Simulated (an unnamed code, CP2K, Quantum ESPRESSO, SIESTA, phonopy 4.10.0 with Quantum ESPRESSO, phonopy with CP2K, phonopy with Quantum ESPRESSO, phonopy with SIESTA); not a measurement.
# SiTe (F-43m): frozen phonons in the unit cell

Aim: the zone-centre modes of SiTe (F-43m) from the forces on displaced atoms, in more than one program.

Calculated with Quantum ESPRESSO 7.5; DFT PBE, plane waves, GBRV ultrasoft pseudopotentials (first level).

The structure was built from a prototype and need not be the compound's stable phase.

## 1. The starting structure

It takes space group F-43m (No. 216, cubic). Conventional cell: a = 6.694 Å, b = 6.694 Å, c = 6.694 Å, α = 90.00°, β = 90.00°, γ = 90.00°. Nearest to Si lie 4 Te at 2.90 Å. Te has 4 Si at 2.90 Å nearest. Farther neighbours and most contacts between anions are not listed.

## 2. A probe with smearing

A cheap run with smearing and empty bands tells whether the crystal has a gap, which sets the smearing width and the k meshes later on.

This step: DFT PBE, scalar-relativistic, plane waves, PAW; PAW set soft_1 (unnamed code).

File input.yaml:

```yaml
crystal:
  lattice:
    - [0.0, 3.34681, 3.34681]
    - [3.34681, 0.0, 3.34681]
    - [3.34681, 3.34681, 0.0]
  atoms:
    - { symbol: Si, position: [0.0, 0.0, 0.0] }
    - { symbol: Te, position: [0.75, 0.75, 0.75] }
kpoints:
  mp_grid: { grid: [6, 6, 6] }
hamiltonian:
  xc: pbe
  pseudopotentials: { kind: paw, paw: { folder: soft_1 } }
scf:
  occupations: { method: gaussian, width: 0.1 }
output:
  forces: true
  stress: true
  eigenvalues: true
```

Run with:

```
$ dft run input.yaml --threads 4 --pin off --max-ram 9216MiB --backend cpu --events-out ev --progress --plain --runs-dir out
```

Numbers of over 12 decimals in the logs are rounded to 6 here.

Log:

```text
Engine: dft, x86_64-unknown-linux-gnu
Pseudopotentials: kind: paw
Pseudopotential: Si, paw, valence charge 4, recommended cutoff 420 eV (normal), soft_1/Si.paw
Pseudopotential: Te, paw, valence charge 16, recommended cutoff 420 eV (normal), soft_1/Te.paw
Functional definition: PBE
  parameter kappa = 0.804
  parameter beta = 0.066725
  exchange = pbe_x(kappa = kappa, mu = beta*pi^2/3)
  correlation = pbe_c(beta = beta)
Crystal: 2 atoms, lattice volume = 74.976 Å³
Basis set: ecut = 420 eV, 1459 PW (Γ), exchange–correlation on 64×64×64 points (8 copies of the dense FFT grid, shifted against one another)
Bands: 14, of which v1, the nominal top of the filled ones, is band 10 counted from 1 (9 counted from 0)
Symmetry: 24 space group operations
Space group: F-43m (ITA 216), of the structure as read, at distance tolerance 4.2e-5 Å
k-points: 16 of 216 (time reversal used)
[...]
E_aug_tail   = 0.000139  (compensation charges beyond the density's cutoff)
  E_ewald      = -1451.803183
  E_smearing   = -0.004823  (= −TS)
  E_closure    = 0.000000  (closes the sum)
  Σ components = -7614.735282   (vs F -7614.735282, Δ=0.00e0)
--- Forces (eV/Å), atoms counted from 1 ---
  atom   1  Si     0.00000000    -0.00000000    -0.00000000
  atom   2  Te    -0.00000000     0.00000000     0.00000000
  max |Σ_I F_I| component: 2.96e-16 eV/Å
--- Stress (GPa, compression-positive) ---
       -1.273322      -0.000000      -0.000000
        0.000000      -1.273322       0.000000
       -0.000000       0.000000      -1.273322
  P = ⅓ Tr σ = -1.2733 GPa (-12.733 kbar)
--- Band table (eV; the first three rows and the last of 16) ---
  k-point 0: bands = [... 6 lower, 0.0770, 2.5944, 2.5944, 2.5944, 5.4507, 5.4507, 5.4507, 9.2754]
  k-point 1: bands = [... 6 lower, -0.7664, 2.3952, 2.3952, 2.8474, 5.7749, 5.7749, 5.9029, 10.0642]
  k-point 2: bands = [... 6 lower, -2.0093, 2.0866, 2.0866, 2.7485, 6.2347, 6.2347, 7.4484, 10.6554]
  k-point 15: bands = [... 6 lower, -2.9706, 0.8954, 1.0138, 4.8317, 5.5076, 7.7567, 7.9378, 10.6752]
[key lines of the parts left out:]
SCF converged after 9 iterations
Free energy (F): -7614.735282 eV
Fermi energy:    4.829124 eV
```

Wall time 4 s (4 threads of Intel Xeon at 2.50GHz (Skylake/Cascade Lake), shared host); peak memory 0.34 GiB.

Numbers from this step:

```
pressure          : -1.273 GPa
volume per atom   : 37.49 Å³
gap on the k-mesh : 0 eV
```

No gap opens on this mesh, so smearing is kept; the start stands at -1.3 GPa.

## 3. Relaxing the cell, Quantum ESPRESSO PBE

A level has its own equilibrium cell, which is sought here; levels that aren't relaxed below take the first one's cell. Plane waves with GBRV ultrasoft potentials: the basis doesn't move with the atoms and converges with the cutoff.

This step: DFT PBE, plane waves, GBRV ultrasoft pseudopotentials (Quantum ESPRESSO 7.5).

File relax.py:

```python
import os
import numpy as np
from ase.io import read, write
from ase.calculators.espresso import Espresso, EspressoProfile
from ase.constraints import FixSymmetry
from ase.optimize import BFGS
from ase.filters import FrechetCellFilter

def calculator(label):
    return Espresso(profile=EspressoProfile(command='mpirun -n 4 pw.x -nk 4', pseudo_dir=os.path.abspath('pseudo')), directory=label,
                    pseudopotentials={'Si': 'Si.upf', 'Te': 'Te.upf'}, kpts=(12, 12, 12),
                    input_data=dict(ecutwfc=54.0, ecutrho=324.0, occupations='smearing', smearing='fd', degauss=0.00735, conv_thr=1e-10,
                                    mixing_beta=0.7, electron_maxstep=200, tprnfor=True, tstress=True))

atoms = read('POSCAR')
atoms.set_constraint(FixSymmetry(atoms, symprec=1e-3))
atoms.calc = calculator('relax')
opt = BFGS(FrechetCellFilter(atoms), trajectory='relax.traj')
if not opt.run(fmax=0.002, steps=80):
    raise RuntimeError('relaxation not converged')
print('cell', atoms.cell.cellpar().round(4), 'volume per atom', round(atoms.get_volume() / len(atoms), 4))
```

File POSCAR:

```
Si Te
 1.0000000000000000
     0.0000000000000000    3.3468100000000001    3.3468100000000001
     3.3468100000000001    0.0000000000000000    3.3468100000000001
     3.3468100000000001    3.3468100000000001    0.0000000000000000
 Si  Te 
   1   1
Direct
  0.0000000000000000  0.0000000000000000 -0.0000000000000000
  0.7500000000000000  0.7500000000000000  0.7500000000000001
```

Run with:

```
$ python relax.py
```

Log:

```text
[clock times left out]
Step          Energy          fmax
BFGS:    0     -489.993905        0.356315
BFGS:    1     -489.999027        0.315075
BFGS:    2     -490.016826        0.014017
BFGS:    3     -490.016862        0.000549
cell [ 4.634  4.634  4.634 60.    60.    60.   ] volume per atom 35.1822
```

Relaxation path:

| step | energy less that of the first step (eV) | volume (Å³) |
| --- | --- | --- |
| 1 | 0.0000 | 74.98 |
| 2 | -0.0051 | 74.41 |
| 3 | -0.0229 | 70.19 |
| 4 | -0.0230 | 70.36 |

```csv
"conventional cell, symmetrised",before,after,change
a (Å),6.694,6.553,-2.1 %
b (Å),6.694,6.553,-2.1 %
c (Å),6.694,6.553,-2.1 %
volume (Å³/atom),37.49,35.18,-6.2 %
```

Final coordinates:

```cif
data_structure
_symmetry_space_group_name_H-M 'P 1'
_symmetry_Int_Tables_number 1
_cell_length_a 4.6340
_cell_length_b 4.6340
_cell_length_c 4.6340
_cell_angle_alpha 60.000
_cell_angle_beta 60.000
_cell_angle_gamma 60.000
_cell_volume 70.36
loop_
_atom_site_label
_atom_site_type_symbol
_atom_site_fract_x
_atom_site_fract_y
_atom_site_fract_z
_atom_site_occupancy
Si1 Si 0.00000 0.00000 0.00000 1
Te2 Te 0.75000 0.75000 0.75000 1
```

Numbers from this step:

| Property | Result |
| --- | --- |
| volume per atom | 35.18 Å³ |

The cutoff is raised for this step, since the stress converges more slowly than the forces and a low one would shrink the cell.

## 4. Forces on displaced atoms, Quantum ESPRESSO PBE (own cell)

At the zone centre all cells move alike, so single atoms of the unit cell are moved, by 0.02 Å along the few directions that symmetry leaves unlike.

File forces.py:

```python
import os
import numpy as np
from ase.io import read, write
from ase.calculators.espresso import Espresso, EspressoProfile
from glob import glob

def calculator(label):
    return Espresso(profile=EspressoProfile(command='mpirun -n 4 pw.x -nk 4', pseudo_dir=os.path.abspath('pseudo')), directory=label,
                    pseudopotentials={'Si': 'Si.upf', 'Te': 'Te.upf'}, kpts=(12, 12, 12),
                    input_data=dict(ecutwfc=40.0, ecutrho=240.0, occupations='smearing', smearing='fd', degauss=0.00735, conv_thr=1e-10,
                                    mixing_beta=0.7, electron_maxstep=200, tprnfor=True, tstress=False))

forces = []
for name in sorted(glob('POSCAR-*')):
    atoms = read(name, format='vasp')
    atoms.calc = calculator(name.replace('POSCAR', 'disp'))
    forces.append(atoms.get_forces())
    print(name, 'energy', round(atoms.get_potential_energy(), 6), 'eV  largest force', round(float(abs(forces[-1]).max()), 5), 'eV/A', flush=True)
np.save('forces.npy', np.array(forces))
```

File POSCAR:

```
Si Te
 1.0000000000000000
     0.0000000000000000    3.2767311000000001    3.2767311000000006
     3.2767310999999992    0.0000000000000000    3.2767311000000006
     3.2767310999999997    3.2767311000000006    0.0000000000000000
 Si  Te 
   1   1
Direct
  0.0000000000000000 -0.0000000000000000  0.0000000000000000
  0.7500000000000001  0.7499999999999998  0.7500000000000000
```

File displace.py:

```python
import phonopy
from phonopy.interface.calculator import read_crystal_structure, write_supercells_with_displacements

cell, info = read_crystal_structure('POSCAR', interface_mode='vasp')
ph = phonopy.Phonopy(cell, supercell_matrix=[1, 1, 1], primitive_matrix='P')
ph.generate_displacements(distance=0.02)
write_supercells_with_displacements('vasp', ph.supercell, ph.supercells_with_displacements)
ph.save('phonopy_disp.yaml')
print(len(ph.supercells_with_displacements), 'displaced supercells of', len(ph.supercell), 'atoms')
```

Run with:

```
$ python displace.py
$ python forces.py
```

Log:

```text
POSCAR-001 energy -490.015761 eV  largest force 0.03848 eV/A
POSCAR-002 energy -490.015761 eV  largest force 0.03849 eV/A
```

Hardware: 4 MPI ranks.

The largest force component is 0.038 eV/Å. The forces are taken at 40 Ry, well under the cutoff of the relaxation, so they carry a larger basis error.

## 5. Force constants by phonopy, Quantum ESPRESSO PBE (own cell)

Forces over shifts give the constants, symmetry fills in the rest, and the drift of the forces is removed so that the acoustic modes vanish at Γ.

File phonons.py:

```python
import numpy as np
import phonopy

ph = phonopy.load('phonopy_disp.yaml', produce_fc=False, is_nac=False)
f = np.load('forces.npy')
ph.forces = f - f.mean(axis=1, keepdims=True)
ph.produce_force_constants()
ph.symmetrize_force_constants()
ph.run_qpoints([[0, 0, 0]])
print('THz', np.round(ph.qpoints.frequencies[0], 3))
ph.set_irreps([0, 0, 0], degeneracy_tolerance=0.05)
ph.show_irreps()
```

Run with:

```
$ python phonons.py
```

Log:

```text
THz [-0.     0.     0.     5.375  5.375  5.375]

-------------------------------
  Irreducible representations
-------------------------------
q-point: [0. 0. 0.]
Point group: -43m
Point group at q-point: -43m

Original rotation matrices:

     1         2         3         4         5         6
 --------  --------  --------  --------  --------  --------
  1  0  0   0  1  0   0  0  1  -1 -1 -1  -1 -1 -1   1  0  0
  0  1  0   0  0  1  -1 -1 -1   1  0  0   0  0  1  -1 -1 -1
  0  0  1  -1 -1 -1   1  0  0   0  1  0   0  1  0   0  0  1

     7         8         9        10        11        12
 --------  --------  --------  --------  --------  --------
  0  1  0   0  0  1  -1 -1 -1   1  0  0   0  1  0   0  0  1
  1  0  0   0  1  0   1  0  0   0  1  0   0  0  1  -1 -1 -1
 -1 -1 -1   1  0  0   0  0  1  -1 -1 -1   1  0  0   0  1  0

    13        14        15        16        17        18
 --------  --------  --------  --------  --------  --------
  1  0  0   0  1  0   0  0  1  -1 -1 -1   0  1  0   0  0  1
 -1 -1 -1   1  0  0   0  1  0   0  0  1  -1 -1 -1   1  0  0
  0  1  0   0  0  1  -1 -1 -1   1  0  0   0  0  1  -1 -1 -1

    19        20        21        22        23        24
 --------  --------  --------  --------  --------  --------
 -1 -1 -1   1  0  0   0  0  1  -1 -1 -1   1  0  0   0  1  0
  0  1  0   0  0  1   1  0  0   0  1  0   0  0  1  -1 -1 -1
  1  0  0   0  1  0   0  1  0   0  0  1  -1 -1 -1   1  0  0

Transformation matrix:

 0.000  0.500  0.500
-0.500 -0.500  0.000
 0.500 -0.000  0.500

Rotation matrices after transformation matrix:

     E        S4        C2        S4        C2        sgd
 --------  --------  --------  --------  --------  --------
  1  0  0   0  1  0  -1  0  0   0 -1  0   1  0  0   0  1  0
  0  1  0  -1  0  0   0 -1  0   1  0  0   0 -1  0   1  0  0
  0  0  1   0  0 -1   0  0  1   0  0 -1   0  0 -1   0  0  1

    C2        sgd       C3        sgd       C3        S4
 --------  --------  --------  --------  --------  --------
 -1  0  0   0 -1  0   0  0  1   0  0 -1   0  0  1   0  0 -1
  0  1  0  -1  0  0   1  0  0   0  1  0  -1  0  0   0 -1  0
  0  0 -1   0  0  1   0  1  0  -1  0  0   0 -1  0   1  0  0

    C3        sgd       C3        S4        C3        S4
 --------  --------  --------  --------  --------  --------
  0  0 -1   0  0  1   0  0 -1   0  0  1   0  1  0  -1  0  0
  1  0  0   0  1  0  -1  0  0   0 -1  0   0  0  1   0  0 -1
  0 -1  0   1  0  0   0  1  0  -1  0  0   1  0  0   0  1  0

    C3        sgd       C3        sgd       C3        S4
 --------  --------  --------  --------  --------  --------
  0 -1  0   1  0  0   0 -1  0   1  0  0   0  1  0  -1  0  0
  0  0  1   0  0 -1   0  0 -1   0  0  1   0  0 -1   0  0  1
 -1  0  0   0 -1  0   1  0  0   0  1  0  -1  0  0   0 -1  0

Character table:

  1 (  -0.000): T2
    ( 3,   0.0) ( 1, 180.0) ( 1, 180.0) ( 1, 180.0) ( 1, 180.0) ( 1,   0.0)
    ( 1, 180.0) ( 1,   0.0) ( 0,   0.0) ( 1,   0.0) ( 0,   0.0) ( 1, 180.0)
    ( 0,   0.0) ( 1,   0.0) ( 0,   0.0) ( 1, 180.0) ( 0,   0.0) ( 1, 180.0)
    ( 0,   0.0) ( 1,   0.0) ( 0,   0.0) ( 1,   0.0) ( 0,   0.0) ( 1, 180.0)

  4 (   5.375): T2
    ( 3,   0.0) ( 1, 180.0) ( 1, 180.0) ( 1, 180.0) ( 1, 180.0) ( 1,   0.0)
    ( 1, 180.0) ( 1,   0.0) ( 0,   0.0) ( 1,   0.0) ( 0,   0.0) ( 1, 180.0)
    ( 0,   0.0) ( 1,   0.0) ( 0,   0.0) ( 1, 180.0) ( 0,   0.0) ( 1, 180.0)
    ( 0,   0.0) ( 1,   0.0) ( 0,   0.0) ( 1,   0.0) ( 0,   0.0) ( 1, 180.0)
```

Worked out from the results:

```yaml
highest_optical_zone_centre_mode_no_lo_to_term: 179.3 cm⁻¹
lowest_optical_zone_centre_mode: 179.3 cm⁻¹
```

No LO-TO term; unit eigenvectors of the mass-weighted matrix. The modes at Γ (shares of kinetic energy by element, %):

```csv
mode,frequency (cm⁻¹),symmetry,Si %,Te %
1,0.0,T2,18,82
2,0.0,T2,18,82
3,0.0,T2,18,82
4,179.3,T2,82,18
5,179.3,T2,82,18
6,179.3,T2,82,18
```

Displacements in mode 6 (179.3 cm⁻¹), the largest set to 1:
```
Si1  1.00  0.62 -0.21
Te2 -0.22 -0.14  0.05
```

The lowest optical mode at Γ lies at 179 cm⁻¹.

## 6. Displaced cells, CP2K PBE DZVP-MOLOPT-SR-GTH

Gaussian orbitals (DZVP-MOLOPT-SR-GTH) carry the states and a plane-wave grid the density; both limit the forces.

This step: DFT PBE, Gaussian and plane waves, DZVP-MOLOPT-SR-GTH basis, GTH pseudopotentials (CP2K 2026.2).

File forces.py:

```python
import os
import numpy as np
from ase.io import read, write
from ase.units import Rydberg
from ase.calculators.cp2k import CP2K
from glob import glob

INP = '''&FORCE_EVAL
 &DFT
  &XC
   &XC_FUNCTIONAL PBE
   &END
  &END
  &MGRID
   REL_CUTOFF 60
  &END
  &QS
   EPS_DEFAULT 1E-12
  &END
  &KPOINTS
   SCHEME MONKHORST-PACK 12 12 12
   GAMMA_CENTERED T
  &END
  &SCF
   EPS_SCF 2E-8
   SCF_GUESS ATOMIC
   ADDED_MOS 8
   &DIAGONALIZATION
   &END
   &MIXING
    METHOD BROYDEN_MIXING
    ALPHA 0.2
    NBUFFER 10
   &END
   &SMEAR
    METHOD FERMI_DIRAC
    ELECTRONIC_TEMPERATURE 1160
   &END
  &END
 &END
&END'''

def calculator(label):
    return CP2K(command='mpirun -n 4 cp2k.psmp -s', label=label, xc=None, basis_set='DZVP-MOLOPT-SR-GTH', basis_set_file='BASIS_MOLOPT',
                potential_file='GTH_POTENTIALS', pseudo_potential='GTH-PBE', cutoff=800 * Rydberg, max_scf=200,
                stress_tensor=False, print_level='MEDIUM', inp=INP)

forces = []
for name in sorted(glob('POSCAR-*')):
    atoms = read(name, format='vasp')
    atoms.calc = calculator(name.replace('POSCAR', 'disp'))
    forces.append(atoms.get_forces())
    print(name, 'energy', round(atoms.get_potential_energy(), 6), 'eV  largest force', round(float(abs(forces[-1]).max()), 5), 'eV/A', flush=True)
    atoms.calc.close()
np.save('forces.npy', np.array(forces))
```

POSCAR is that of step 4.

displace.py is that of step 4.

Run with:

```
$ python displace.py
$ python forces.py
```

Log:

```text
POSCAR-001 energy -327.995408 eV  largest force 0.03848 eV/A
POSCAR-002 energy -327.995407 eV  largest force 0.03846 eV/A
```

Hardware: 4 MPI ranks.

Numbers from this step:

| Quantity | Value |
| --- | --- |
| net force left over, by displaced cell | 1.00e-5, 1.30e-4 eV/Å |

The largest force component is 0.038 eV/Å.

(Continued in part 2 of 2.)

[Host names and launcher messages were left out of these logs when they were recorded.]

[Logs are printed without paths, hosts, clocks, repeated set-up lines and the standing remarks that a program may print on its own settings, such as how far it seeks lower states.]

[Hosts, paths, dates, database ids (printed as entryN), source tags and the programs' standing remarks are cut or masked in the printed files.]
